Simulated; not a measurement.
Records of electronic-structure calculations.

### Localised basis functions on AlP(100) slab, H on both faces (72 atoms)

The cell holds 72 atoms: 18 Al, 18 P and 36 H. Cell: a = 11.589 Å, b = 11.589 Å, c = 15.829 Å, α = 90.0°, β = 90.0°, γ = 90.0°. It derives from AlP (zinc-blende). zinc-blende AlP (a = 5.463 A), (100) slab of 4 atomic planes, 3 x 3 surface cells, H on the broken bonds of both faces, 10 A of vacuum; displaced by a Gaussian of 0.02 A. Regions: slab, 36 atoms (18 Al and 18 P); hydrogen, 36 atoms (36 H). Vacuum lies along c.

```yaml
method: Kohn-Sham DFT, PBE, PAW (set soft_2), plane waves (and 3 further levels or steps)
program: unnamed code
settings_of_one_run: cutoff 420 eV, 1×1×1 k-mesh, Gaussian occupations, smearing width 0.025 eV, threads 4, repeats 1×1×1, PAW set soft 2
cost: 11 runs, 20 min in all on 4 threads of AMD EPYC 7B13 (Zen 3), shared host (the runs of this entry)
notes: One k-point samples the zone, so gaps and level spacings can miss the band edges. The program’s warnings: xc potential rough in thin density. 2 levels are partly filled by over 2 % (at Γ alone), and the list of levels jumps by 1.8 eV between -1.88 and -0.12 eV: the Fermi level sits among few, sparse states, as at a band edge, among defect levels or in a metal whose levels bunch into shells on a coarse mesh. The geometry was built by rule, was displaced at random and isn’t relaxed at this level: its force components are 0.52 eV/Å r.m.s. Beside vacuum, support functions can miss their usual error bounds without a warning. Sampling is at Γ alone, for a cell whose shortest periodic width is 12 Å, which is coarse for a cell with partly filled levels.
free_energy_per_atom: -331.1523 eV/atom
r_m_s_force_component: 0.5198 eV/Å
wall_time_of_the_11_dft_runs: 20 min
```

Against plane waves at 750 eV, the forces differ by 0.23 meV/Å (0.044 %) with support functions medium, and by 0.18 meV/Å in the closest run (support functions high). At 72 atoms the fastest of the runs at a preset level, support functions low, takes 2.0 times the time of plane waves, in 25 SCF cycles against 24.

[Logs are printed without paths, hosts, clocks, repeated set-up lines and the standing remarks that a program may print on its own settings, such as how far it seeks lower states.]

[Hosts, paths, dates, database ids (printed as entryN), source tags and the programs' standing remarks are cut or masked in the printed files.]
